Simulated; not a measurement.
**A low-energy model for RbMnBr3 (cubic perovskite) (Pm-3m): bands, U and J**

Aim: U, U′ and J for the Mn d shell of RbMnBr3 (cubic perovskite) (Pm-3m).

Program: an electronic-structure code. Level of theory: non-magnetic LDA, then constrained RPA, plane waves, PAW. Results are calculated unless marked as measured.

The structure was built from a prototype and need not be the compound's stable phase.

### 1. Starting point

Symmetry: Pm-3m, No. 221, cubic system. The conventional cell has a = 4.923 Å, b = 4.923 Å, c = 4.923 Å, α = 90.00°, β = 90.00°, γ = 90.00°. Nearest to Rb lie 12 Br at 3.48 Å. Nearest to Mn lie 6 Br at 2.46 Å. Nearest to Br lie 2 Mn at 2.46 Å and 4 Rb at 3.48 Å. Farther neighbours and most contacts between anions are not listed.

The structure was relaxed with LDA. The structure type comes from a generator and need not be one that this composition takes. The structure was generated from a model, not taken from a measurement. The runs that relaxed it are not among those shown. The program's search for lower electronic states was switched off, so nothing shows that the state found is the lowest. The default PAW set here is soft_2. Its files were made with PBE.

### 2. LDA bands and orbital weights

This step: DFT, LDA, plane waves, PAW.

Contents of input.yaml:

```yaml
crystal:
  lattice:
    - [0.0, -4.92250411, 0.0]
    - [0.0, 0.0, 4.92250411]
    - [-4.92250411, 0.0, 0.0]
  atoms:
    - { symbol: Rb, position: [0.0, 0.0, 0.0] }
    - { symbol: Mn, position: [0.5, 0.5, 0.5] }
    - { symbol: Br, position: [0.5, 0.5, 0.0] }
    - { symbol: Br, position: [0.5, 0.0, 0.5] }
    - { symbol: Br, position: [0.0, 0.5, 0.5] }
kpoints:
  mp_grid: { grid: [6, 6, 6] }
  band_path:
    path:
      - [[0.0, 0.0, 0.0], [0.0, 0.5, 0.0], [0.5, 0.5, 0.0], [0.0, 0.0, 0.0], [0.5, 0.5, 0.5], [0.0, 0.5, 0.0]]
      - [[0.5, 0.5, 0.5], [0.5, 0.5, 0.0]]
    npoints: 10
hamiltonian:
  xc: lda
scf:
  occupations: { method: gaussian, width: 0.08 }
  n_extra_bands: 19
  max_iter: 150
  lower_state_search: "off"
output:
  eigenvalues: true
  forces: true
  stress: true
  fatbands: true
  write_density: true
  write_potential: true
  elf: true
  volumetric_format: npy
```

Launch:

```sh
$ dft run input.yaml --threads 4 --pin off --max-ram 9216MiB --backend cpu --events-out ev --progress --plain --runs-dir out
```

Numbers of over 12 decimals in the logs are rounded to 6 here.

Output:

```text
scf.n_extra_bands = 19 over 23 filled bands (N_el = 45.0): the run solves 42 bands
Engine: dft, x86_64-unknown-linux-gnu
Pseudopotentials: kind: paw
Pseudopotential: Rb, paw, valence charge 9, recommended cutoff 420 eV (normal), Rb.paw
Pseudopotential: Mn, paw, valence charge 15, recommended cutoff 420 eV (normal), Mn.paw
Pseudopotential: Br, paw, valence charge 7, recommended cutoff 420 eV (normal), Br.paw
Functional definition: SPW92
  exchange = slater_x
  correlation = pw_c
Crystal: 5 atoms, lattice volume = 119.277 Å³
Basis set: ecut = 420 eV, 2325 PW (Γ)
Bands: 42, of which v1, the nominal top of the filled ones, is band 23 counted from 1 (22 counted from 0)
Symmetry: 48 space group operations
Space group: Pm-3m (ITA 221), of the structure as read, at distance tolerance 4.9e-5 Å
k-points: 20 of 216
Non-local potential: Rb, projectors of the file, l = 0: 3, l = 1: 2, l = 2: 2
Non-local potential: Mn, projectors of the file, l = 0: 3, l = 1: 2, l = 2: 3, l = 3: 1
Non-local potential: Br, projectors of the file, l = 0: 2, l = 1: 2, l = 2: 2
PAW form: soft (Blöchl's): semilocal exchange-correlation on the pseudo side does not see the compensation charge
PAW frozen core: Rb, regenerated for the run's functional, and the local potential with it (the file was generated under x = pbe(κ = 0.804, μ = 0.219515), c = pbe(β = 0.066725))
PAW frozen core: Mn, regenerated for the run's functional, and the local potential with it (the file was generated under x = pbe(κ = 0.804, μ = 0.219515), c = pbe(β = 0.066725))
PAW frozen core: Br, regenerated for the run's functional, and the local potential with it (the file was generated under x = pbe(κ = 0.804, μ = 0.219515), c = pbe(β = 0.066725))
PAW one-centre angular grid: Rb, 110 points (default); XC on 64 Gauss nodes
PAW one-centre angular grid: Mn, 590 points (default); XC on 64 Gauss nodes
PAW one-centre angular grid: Br, 110 points (default); XC on 64 Gauss nodes
Initial density: superposition of atomic densities (neutral atoms: chi_scale 0, normalization atom), corrected by the library's trained network
Initial wavefunctions: pseudopotential atomic-orbital guess
Functional: x = slater, c = lda
SCF iter   1: F=—  HF=-15096.880479 eV  |F-HF|=—  |Δ(HF+E_count)|=         —  Δρ=1.38e-2  dr2=9.23e-2  ethr=1.77e-3  ⟨swp⟩=6.5  Hψ=4226  notcnv=0  defer=141
preconditioner: auto → Kerker (q_TF=auto, 2.319 Å⁻¹)  [metal: Δε(μ)=0.047 eV  Ē_g=13.906 eV  σ=0.080 eV  W_gap=0.32  n_scr=26 (ndim 8)  ℏωp=20.1 eV  f_vac=0.009  D(μ)=11.16/eV (n_scr^D=146)]
SCF iter   2: F=—  HF=-15096.866007 eV  |F-HF|=—  |Δ(HF+E_count)|=   1.45e-2  Δρ=7.17e-3  dr2=3.51e-2  ethr=2.05e-4  ⟨swp⟩=1.4  Hψ=1011  notcnv=0  defer=190
SCF iter   3: F=—  HF=-15096.858110 eV  |F-HF|=—  |Δ(HF+E_count)|=   7.90e-3  Δρ=1.04e-3  dr2=2.21e-3  ethr=7.80e-5  ⟨swp⟩=1.6  Hψ=652  notcnv=0  defer=190
SCF iter   4: F=—  HF=-15096.857746 eV  |F-HF|=—  |Δ(HF+E_count)|=   3.64e-4  Δρ=3.90e-4  dr2=1.31e-4  ethr=4.90e-6  ⟨swp⟩=2.0  Hψ=914  notcnv=0  defer=190
SCF iter   5: F=—  HF=-15096.857709 eV  |F-HF|=—  |Δ(HF+E_count)|=   3.62e-5  Δρ=9.30e-5  dr2=2.80e-5  ethr=2.90e-7  ⟨swp⟩=2.0  Hψ=1069  notcnv=0  defer=190
SCF iter   6: F=—  HF=-15096.857698 eV  |F-HF|=—  |Δ(HF+E_count)|=   1.14e-5  Δρ=4.35e-5  dr2=6.10e-6  ethr=6.21e-8  ⟨swp⟩=1.9  Hψ=763  notcnv=0  defer=190
SCF iter   7: F=—  HF=-15096.857696 eV  |F-HF|=—  |Δ(HF+E_count)|=   2.39e-6  Δρ=3.21e-5  dr2=1.40e-6  ethr=1.36e-8  ⟨swp⟩=2.4  Hψ=921  notcnv=0  defer=190
SCF iter   8: F=-15096.857695 eV  HF=-15096.857695 eV  |F-HF|=4.40e-9  |Δ(HF+E_count)|=   3.10e-7  Δρ=3.67e-6  dr2=1.60e-8  ethr=2.22e-10  ⟨swp⟩=16.9  Hψ=7410  notcnv=0
SCF 1 converged in 8 iterations: F = -15096.857695 eV  dr2 = 1.60e-8
  greatest PAW one-centre occupation: 1.001 electrons in one spin orbital (limit 2), on the Mn atom at site 1 (counted from 0), in its partial waves of l = 1
NSCF: frozen V_eff on 62 k-points
SCF converged after 8 iterations
Free energy (F): -15096.857695 eV
Harris-Foulkes:  -15096.857695 eV  (|F-HF|=4.40e-9)
Internal energy: -15096.820037 eV  (E = F + TS)
E sigma→0 (E₀):  -15096.838866 eV
Entropy (-TS):   -0.037658 eV (-7.532 meV/atom)
Fermi energy:    7.409441 eV
--- Per-component energies (eV) ---
  E_band       = -393.564685
  E_kinetic    = 908.337079
  E_local      = -4060.989921  (includes V_loc(G=0)·N_el)
  E_nonlocal   = 643.915608
  E_hartree    = 1547.755974
  E_xc         = -1028.099304
  E_vxc        = -599.390081  (∫ρ·V_xc dr)
  E_paw        = -10251.450766  (= ΣΔE_a)
  E_vpaw       = -380.951170  (= ΣTr[D̂ρ^β])
  E_aug_tail   = -0.000013  (compensation charges beyond the density's cutoff)
  E_ewald      = -2857.563441
  E_core_change = 1.274746  (= ΣΔE_core)
  E_smearing   = -0.037658  (= −TS)
  E_closure    = 0.000000  (closes the sum)
  Σ components = -15096.857695   (vs F -15096.857695, Δ=0.00e0)
--- Forces (eV/Å), atoms counted from 1 ---
  atom   1  Rb     0.00000000    -0.00000000    -0.00000000
  atom   2  Mn    -0.00000000    -0.00000000    -0.00000000
  atom   3  Br    -0.00000000     0.00000000    -0.00000000
  atom   4  Br    -0.00000000     0.00000000     0.00000000
  atom   5  Br    -0.00000000     0.00000000     0.00000000
  max |Σ_I F_I| component: 1.92e-28 eV/Å
--- Stress (GPa, compression-positive) ---
       -0.026103       0.000000       0.000000
        0.000000      -0.026103       0.000000
        0.000000       0.000000      -0.026103
  P = ⅓ Tr σ = -0.0261 GPa (-0.261 kbar)
--- Band table (eV; the first three rows and the last of 20) ---
  k-point 0: bands = [... 19 lower, 5.2540, 6.4626, 6.4626, 6.4626, 7.0283, 7.0283, 9.8623, 10.5378, ... 15 higher]
  k-point 1: bands = [... 19 lower, 5.0829, 6.4709, 6.8034, 6.8034, 7.0310, 7.3921, 10.3128, 11.1217, ... 15 higher]
  k-point 2: bands = [... 19 lower, 4.9167, 6.4875, 7.0352, 7.2764, 7.2764, 7.7200, 11.5248, 11.9848, ... 15 higher]
  k-point 19: bands = [... 19 lower, 5.7139, 7.6170, 7.6170, 7.6170, 9.9854, 9.9854, 11.2209, 11.8300, ... 15 higher]
```

The job ended after 2.4 s (4 threads of Intel Xeon 6975P-C (Granite Rapids), shared host; peak memory 0.56 GiB; 8.7 s of CPU time).

In the SCF lines HF is the Harris–Foulkes energy and dr2 the Hartree energy of the density residual, in eV; the loop may stop once dr2 is under the threshold and the program's other checks hold. Hψ counts applications of the Hamiltonian.

Numbers from this step:

- pressure: -0.02610 GPa

The electronic bands at the labelled points (eV, zero at the Fermi level):

| point | band 19 | band 20 | band 21 | band 22 | band 23 | band 24 | band 25 | band 26 |
| --- | --- | --- | --- | --- | --- | --- | --- | --- |
| Γ | -2.16 | -2.16 | -0.95 | -0.95 | -0.95 | -0.38 | -0.38 | 2.45 |
| halfway | -2.42 | -2.42 | -0.93 | -0.38 | -0.35 | -0.35 | 0.18 | 3.44 |
| X | -2.55 | -2.55 | -0.91 | -0.37 | 0.06 | 0.06 | 0.40 | 5.09 |
| halfway | -3.09 | -2.33 | -0.35 | -0.14 | 0.04 | 0.04 | 1.42 | 5.62 |
| M | -3.40 | -1.74 | -0.10 | 0.03 | 0.03 | 0.13 | 2.56 | 5.89 |
| halfway | -2.96 | -2.43 | -0.36 | -0.34 | -0.25 | -0.15 | 0.95 | 4.04 |
| Γ | -2.16 | -2.16 | -0.95 | -0.95 | -0.95 | -0.38 | -0.38 | 2.45 |
| halfway | -2.52 | -2.36 | -0.28 | -0.19 | -0.19 | 0.92 | 0.92 | 4.36 |
| R | -1.70 | -1.70 | 0.21 | 0.21 | 0.21 | 2.58 | 2.58 | 3.81 |
| halfway | -2.51 | -2.21 | -0.20 | 0.04 | 0.09 | 0.85 | 1.60 | 5.04 |
| X | -2.55 | -2.55 | -0.91 | -0.37 | 0.06 | 0.06 | 0.40 | 5.09 |
| jump to R | -1.70 | -1.70 | 0.21 | 0.21 | 0.21 | 2.58 | 2.58 | 3.81 |
| halfway | -2.37 | -1.72 | 0.09 | 0.09 | 0.16 | 1.07 | 2.57 | 4.64 |
| M | -3.40 | -1.74 | -0.10 | 0.03 | 0.03 | 0.13 | 2.56 | 5.89 |

Of the projections kept (Mn 3d, Br 4p), the largest for each band there; the rest of the weight can lie on other orbitals:

| point | band 19 | band 20 | band 21 | band 22 | band 23 | band 24 | band 25 | band 26 |
| --- | --- | --- | --- | --- | --- | --- | --- | --- |
| Γ | Br 4p 0.99 | Br 4p 0.99 | Mn 3d 0.95 | Mn 3d 0.95 | Mn 3d 0.95 | Mn 3d 0.93 | Mn 3d 0.93 | - |
| X | Br 4p 0.99 | Br 4p 0.99 | Mn 3d 0.96 | Mn 3d 0.93 | Mn 3d 0.83 | Mn 3d 0.83 | Mn 3d 0.70 | Br 4p 0.08 |
| M | Br 4p 0.96 | Br 4p 1.00 | Mn 3d 0.85 | Mn 3d 0.84 | Mn 3d 0.84 | Mn 3d 0.89 | Mn 3d 0.60 | Br 4p 0.02 |
| Γ | Br 4p 0.99 | Br 4p 0.99 | Mn 3d 0.95 | Mn 3d 0.95 | Mn 3d 0.95 | Mn 3d 0.93 | Mn 3d 0.93 | - |
| R | Br 4p 1.00 | Br 4p 1.00 | Mn 3d 0.87 | Mn 3d 0.87 | Mn 3d 0.87 | Mn 3d 0.60 | Mn 3d 0.60 | - |
| X | Br 4p 0.99 | Br 4p 0.99 | Mn 3d 0.96 | Mn 3d 0.93 | Mn 3d 0.83 | Mn 3d 0.83 | Mn 3d 0.70 | Br 4p 0.08 |

Valence density in the ac plane at fractional y = 0.500, with atoms of Mn and Br within 0.2 Å of it. It is the smooth field of the valence electrons, not physical close to the nuclei.

Ten steps, logarithmic in the rise over the least value, from '0' (0 e/Å³) to '9' (22 e/Å³), each cell a mean:
```
00012332332000
00002333321000
00001223211000
21101122110112
33211234311123
33322478631233
13322699842332
23322589732233
33211356421233
22111122211122
11001122210001
00001233321000
00012333331000
00012321332000
```
Columns run along a (4.9 Å), rows up along c (4.9 Å). Atoms in or near the plane, at fractional coordinates: Mn at (0.50, 0.50), Br at (0.50, 0.00), Br at (0.00, 0.50).

ELF in the ac plane at fractional y = 0.500, with atoms of Mn and Br within 0.2 Å of it. It is the smooth field of the valence electrons, not physical close to the nuclei.

Ten even steps from '0' (0.01) to '9' (0.87), each cell a mean:
```
00279820598400
10038987896200
53114788762124
98411233321268
99841122212699
37961367523785
03861489723870
15961488623882
89851244312798
99621111111489
75212566641137
21026898984102
00159953798300
00279810399510
```
Columns run along a (4.9 Å), rows up along c (4.9 Å). Atoms in or near the plane, at fractional coordinates: Mn at (0.50, 0.50), Br at (0.50, 0.00), Br at (0.00, 0.50).

### 3. Constrained RPA: Mn d, bands v3 to c2, 4×4×4 mesh, medium accuracy

Constrained RPA screens the interaction with every transition except those inside the target bands, which a later many-body model would treat itself.

This step: constrained RPA on LDA, plane waves, PAW.

input.yaml, the sections that differ from step 2:

```yaml
kpoints:
  mp_grid: { grid: [6, 6, 6] }
output:
  crpa:
    kmesh: [4, 4, 4]
    target_bands: [v3, c2]
    projections: [{ species: Mn, l: d, shell: 3 }]
  local_orbitals:
    kmesh: [8, 8, 8]
    orbitals: [{ species: Mn, l: d, shell: 3 }]
    window: { bands: [v3, c2] }
    seedname: lo
# crystal, hamiltonian, scf: as in step 2
```

Output:

```text
[...]
Crystal: 5 atoms, lattice volume = 119.277 Å³
Basis set: ecut = 420 eV, 2325 PW (Γ)
Bands: 42, of which v1, the nominal top of the filled ones, is band 23 counted from 1 (22 counted from 0)
Symmetry: 48 space group operations
[...]
k-points: 20 of 216
[...]
SCF iter   1: F=—  HF=-15096.880474 eV  |F-HF|=—  |Δ(HF+E_count)|=         —  Δρ=1.38e-2  dr2=9.23e-2  ethr=1.77e-3  ⟨swp⟩=6.5  Hψ=4226  notcnv=0  defer=141
[...]
SCF iter   8: F=-15096.857695 eV  HF=-15096.857695 eV  |F-HF|=4.11e-9  |Δ(HF+E_count)|=   3.10e-7  Δρ=3.67e-6  dr2=1.57e-8  ethr=2.22e-10  ⟨swp⟩=10.4  Hψ=4482  notcnv=0
SCF 1 converged in 8 iterations: F = -15096.857695 eV  dr2 = 1.57e-8
[...]
NSCF: frozen V_eff on 38 k-points
[...]
cRPA screening: q 1/64
cRPA screening: q 2/64
cRPA screening: q 8/64 (q-point 3)
cRPA screening: q 11/64 (q-point 6)
cRPA screening: q 23/64 (q-point 7)
cRPA screening: q 35/64 (q-point 11)
cRPA screening: q 38/64 (q-point 22)
cRPA screening: q 46/64 (q-point 23)
cRPA screening: q 58/64 (q-point 27)
cRPA screening: q 64/64 (q-point 43)
SCF converged after 8 iterations
Free energy (F): -15096.857695 eV
[...]
Internal energy: -15096.820037 eV  (E = F + TS)
E sigma→0 (E₀):  -15096.838866 eV
Entropy (-TS):   -0.037658 eV (-7.532 meV/atom)
Fermi energy:    7.409440 eV
[...]
--- Band table (eV; the first three rows and the last of 20) ---
  k-point 0: bands = [... 19 lower, 5.2540, 6.4626, 6.4626, 6.4626, 7.0283, 7.0283, 9.8623, 10.5378, ... 15 higher]
  k-point 1: bands = [... 19 lower, 5.0829, 6.4709, 6.8034, 6.8034, 7.0310, 7.3921, 10.3128, 11.1217, ... 15 higher]
  k-point 2: bands = [... 19 lower, 4.9167, 6.4875, 7.0352, 7.2764, 7.2764, 7.7200, 11.5248, 11.9848, ... 15 higher]
  k-point 19: bands = [... 19 lower, 5.7139, 7.6170, 7.6170, 7.6170, 9.9854, 9.9854, 11.2209, 11.8300, ... 15 higher]
--- cRPA (band scheme, projected local orbitals): target bands 21..25 (1-based), 5 Wannier function(s), 4×4×4 mesh, 50 bands' worth read of 55 solved, ecut_chi 136.0 eV, v(q+G=0) probe_charge, pair densities all_electron ---
  bands read: the sum over 50 bands ends inside a degenerate multiplet in 1 slot, whose members it reads at an even weight; the widest, k=0: bands 50 to 52 (counted from 1) at 1/3 each
  χ-basis size per q: N_G = 418..442
  window electrons = 5.0000, filled by tetrahedron_uncorrected; constrained ε̄⁻¹(q = 0, 0) head = 0.237515; min gauge Gram eig = 0.5952
  Kanamori averages over each shell's own Wannier functions (sites counted from 0, functions from 1):
    Site 1, 3D, 5 of 5 d orbitals (Wannier functions 1, 2, 3, 4, 5; wannier90's mr 1, 2, 3, 4, 5):
      screened: U = 3.5644 eV, U' = 2.7018 eV, J = 0.4216 eV
      screened d-shell averages: U_bar = F0 = 2.8743 eV, J_bar = 0.5941 eV
      screened, to within: U = 4.4e-3 eV, U' = 4.4e-3 eV, J = 5.6e-4 eV
      screened d-shell averages, to within: U_bar = 3.5e-3 eV, J_bar = 7.9e-4 eV
      bare: V = 16.8487 eV, V' = 15.7020 eV, J = 0.5458 eV
      bare d-shell averages: V_bar = F0 = 15.9313 eV, J_bar = 0.7751 eV
  Hermiticity witness max|P − P†| over intra, direct and exchange elements: 2.31e-14 eV (screened), 7.11e-15 eV (bare)
  Reality witness max|Im| over intra, direct and exchange elements: 9.38e-18 eV (screened), 4.30e-17 eV (bare)
```

Wall time 70 s (4 threads); peak memory 0.84 GiB.

Numbers from this step:

```
U                                                 : 3.564 eV
U prime (inter-orbital)                           : 2.702 eV
J                                                 : 0.4216 eV
bare V                                            : 16.85 eV
bare J                                            : 0.5458 eV
stated bound on U                                 : 0.004321 eV
U over bare V                                     : 0.2116
electrons in the window                           : 5
head of the constrained inverse dielectric matrix : 0.2375
least eigenvalue of the projection's overlap      : 0.5952
target functions                                  : 5
bands in the sums                                 : 50
r.m.s. miss of the model bands                    : 0.001060 eV
width of the target bands                         : 3.523 eV
weight of the projected orbitals in the window    : 0.8192
```

On the Mn d shell, screening brings the on-site interaction from 16.8 eV down to U = 3.56 eV.

Kanamori averages over each shell's functions. Crpa shells, by row:

| site | element | shell | orbitals | U (eV) | U' (eV) | J (eV) | bare V (eV) | bare V' (eV) | bare J (eV) | bound on U (eV) |
| --- | --- | --- | --- | --- | --- | --- | --- | --- | --- | --- |
| 2 | Mn | 3D | 5 | 3.564 | 2.702 | 0.4216 | 16.85 | 15.7 | 0.5458 | 0.004321 |

Density-density elements U_iijj, eV. U matrix, by row:

| orbital | Mn2 dz2 | Mn2 dxz | Mn2 dyz | Mn2 dx2-y2 | Mn2 dxy |
| --- | --- | --- | --- | --- | --- |
| Mn2 dz2 | 3.325 | 2.83 | 2.83 | 2.382 | 2.506 |
| Mn2 dxz | 2.83 | 3.724 | 2.769 | 2.614 | 2.769 |
| Mn2 dyz | 2.83 | 2.769 | 3.724 | 2.614 | 2.769 |
| Mn2 dx2-y2 | 2.382 | 2.614 | 2.614 | 3.325 | 2.938 |
| Mn2 dxy | 2.506 | 2.769 | 2.769 | 2.938 | 3.724 |

Exchange elements U_ijji, eV. J matrix, by row:

| orbital | Mn2 dz2 | Mn2 dxz | Mn2 dyz | Mn2 dx2-y2 | Mn2 dxy |
| --- | --- | --- | --- | --- | --- |
| Mn2 dz2 | - | 0.335 | 0.335 | 0.471 | 0.491 |
| Mn2 dxz | 0.335 | - | 0.474 | 0.439 | 0.474 |
| Mn2 dyz | 0.335 | 0.474 | - | 0.439 | 0.474 |
| Mn2 dx2-y2 | 0.471 | 0.439 | 0.439 | - | 0.283 |
| Mn2 dxy | 0.491 | 0.474 | 0.474 | 0.283 | - |

Projected local orbitals of the target window. Electronic bands along the path, in eV, zero at the Fermi level; # counts the bands kept:

| point | #1 | #2 | #3 | #4 | #5 |
| --- | --- | --- | --- | --- | --- |
| Γ | -0.95 | -0.95 | -0.95 | -0.38 | -0.38 |
| halfway | -0.93 | -0.38 | -0.35 | -0.35 | 0.18 |
| X | -0.91 | -0.37 | 0.06 | 0.06 | 0.40 |
| halfway | -0.35 | -0.14 | 0.04 | 0.04 | 1.42 |
| M | -0.10 | 0.03 | 0.03 | 0.13 | 2.56 |
| halfway | -0.36 | -0.34 | -0.25 | -0.15 | 0.95 |
| Γ | -0.95 | -0.95 | -0.95 | -0.38 | -0.38 |
| halfway | -0.28 | -0.19 | -0.19 | 0.92 | 0.92 |
| R | 0.21 | 0.21 | 0.21 | 2.58 | 2.58 |
| halfway | -0.20 | 0.04 | 0.09 | 0.85 | 1.60 |
| X | -0.91 | -0.37 | 0.06 | 0.06 | 0.40 |
| jump to R | 0.21 | 0.21 | 0.21 | 2.58 | 2.58 |
| halfway | 0.09 | 0.09 | 0.16 | 1.07 | 2.57 |
| M | -0.10 | 0.03 | 0.03 | 0.13 | 2.56 |

The same for Kohn-Sham, solved directly:

| point | #1 | #2 | #3 | #4 | #5 |
| --- | --- | --- | --- | --- | --- |
| Γ | -0.95 | -0.95 | -0.95 | -0.38 | -0.38 |
| X | -0.91 | -0.37 | 0.06 | 0.06 | 0.40 |
| M | -0.10 | 0.03 | 0.03 | 0.13 | 2.56 |
| Γ | -0.95 | -0.95 | -0.95 | -0.38 | -0.38 |
| R | 0.21 | 0.21 | 0.21 | 2.58 | 2.58 |
| X | -0.91 | -0.37 | 0.06 | 0.06 | 0.40 |
| R | 0.21 | 0.21 | 0.21 | 2.58 | 2.58 |
| M | -0.10 | 0.03 | 0.03 | 0.13 | 2.56 |

The first set of electronic bands as a text plot (rows in eV):

```
    2.5 |              **                    ****         *******
    2.4 |             *                          *
    2.2 |                *                        *
    2.1 |            *                      *    *
    1.9 |                                          *       *
    1.8 |           *     *                *
    1.6 |                                         * *
    1.5 |                                                   *
    1.3 |                  **            **        * *
    1.2 |
    1.0 |          *                                  *      *
    0.9 |                    *          *           *
    0.7 |         *                                    *
    0.6 |                     *        *
    0.4 |      ***                                   *  **
    0.3 |    **                                               *
    0.2 |   *         ***      *     **     ********* *   *******
    0.0 |  *   ************              ***      ********    ***
   -0.1 | *  **   ************* *   *   ***         *  *
   -0.3 |*  *    *  *      *** *** *   **            *  *
   -0.4 |********  *         **   *    *                 *
   -0.6 |         *           **     **               *
   -0.7 |  *                   **   *                  *
   -0.9 |*********              ****                    **
         Γ      X      M          Γ            R        X|R     M
```

Onsite levels, by row:

| orbital | level less Fermi level (eV) |
| --- | --- |
| Mn2 dz2 | 0.7896 |
| Mn2 dxz | -0.1667 |
| Mn2 dyz | -0.1667 |
| Mn2 dx2-y2 | 0.7896 |
| Mn2 dxy | -0.1667 |

Largest distinct elements between sites. Hoppings, by row:

| from | to | cell | distance (Å) | t (eV) |
| --- | --- | --- | --- | --- |
| Mn2 dz2 | Mn2 dz2 | 0 -1 0 | 4.923 | -0.4531 |
| Mn2 dx2-y2 | Mn2 dx2-y2 | 0 0 1 | 4.923 | -0.3428 |
| Mn2 dz2 | Mn2 dx2-y2 | 0 0 1 | 4.923 | 0.191 |
| Mn2 dz2 | Mn2 dz2 | 1 0 0 | 4.923 | -0.1223 |
| Mn2 dxz | Mn2 dxz | 0 0 1 | 4.923 | -0.1196 |
| Mn2 dx2-y2 | Mn2 dx2-y2 | 1 0 -1 | 6.961 | 0.09 |
| Mn2 dz2 | Mn2 dz2 | 1 -1 0 | 6.961 | 0.0594 |
| Mn2 dx2-y2 | Mn2 dz2 | 1 -1 0 | 6.961 | 0.053 |
| Mn2 dz2 | Mn2 dz2 | -1 0 1 | 6.961 | -0.0324 |
| Mn2 dz2 | Mn2 dz2 | 0 -2 0 | 9.845 | -0.0288 |
| Mn2 dxy | Mn2 dz2 | -1 0 -1 | 6.961 | -0.0256 |
| Mn2 dx2-y2 | Mn2 dxz | 0 -1 -1 | 6.961 | -0.0222 |

(Continued in part 2 of 2.)

[Paths, hosts, dates, memory and timing lines, banners, echoed tables and standing remarks are left out of the program output.]

[Logs are printed without paths, hosts, clocks, repeated set-up lines and the standing remarks that a program may print on its own settings, such as how far it seeks lower states.]

[Runs of the session that timed out or met a known fault of the program may be left out.]

[Hosts, paths, dates, database ids (printed as entryN), source tags and the programs' standing remarks are cut or masked in the printed files.]
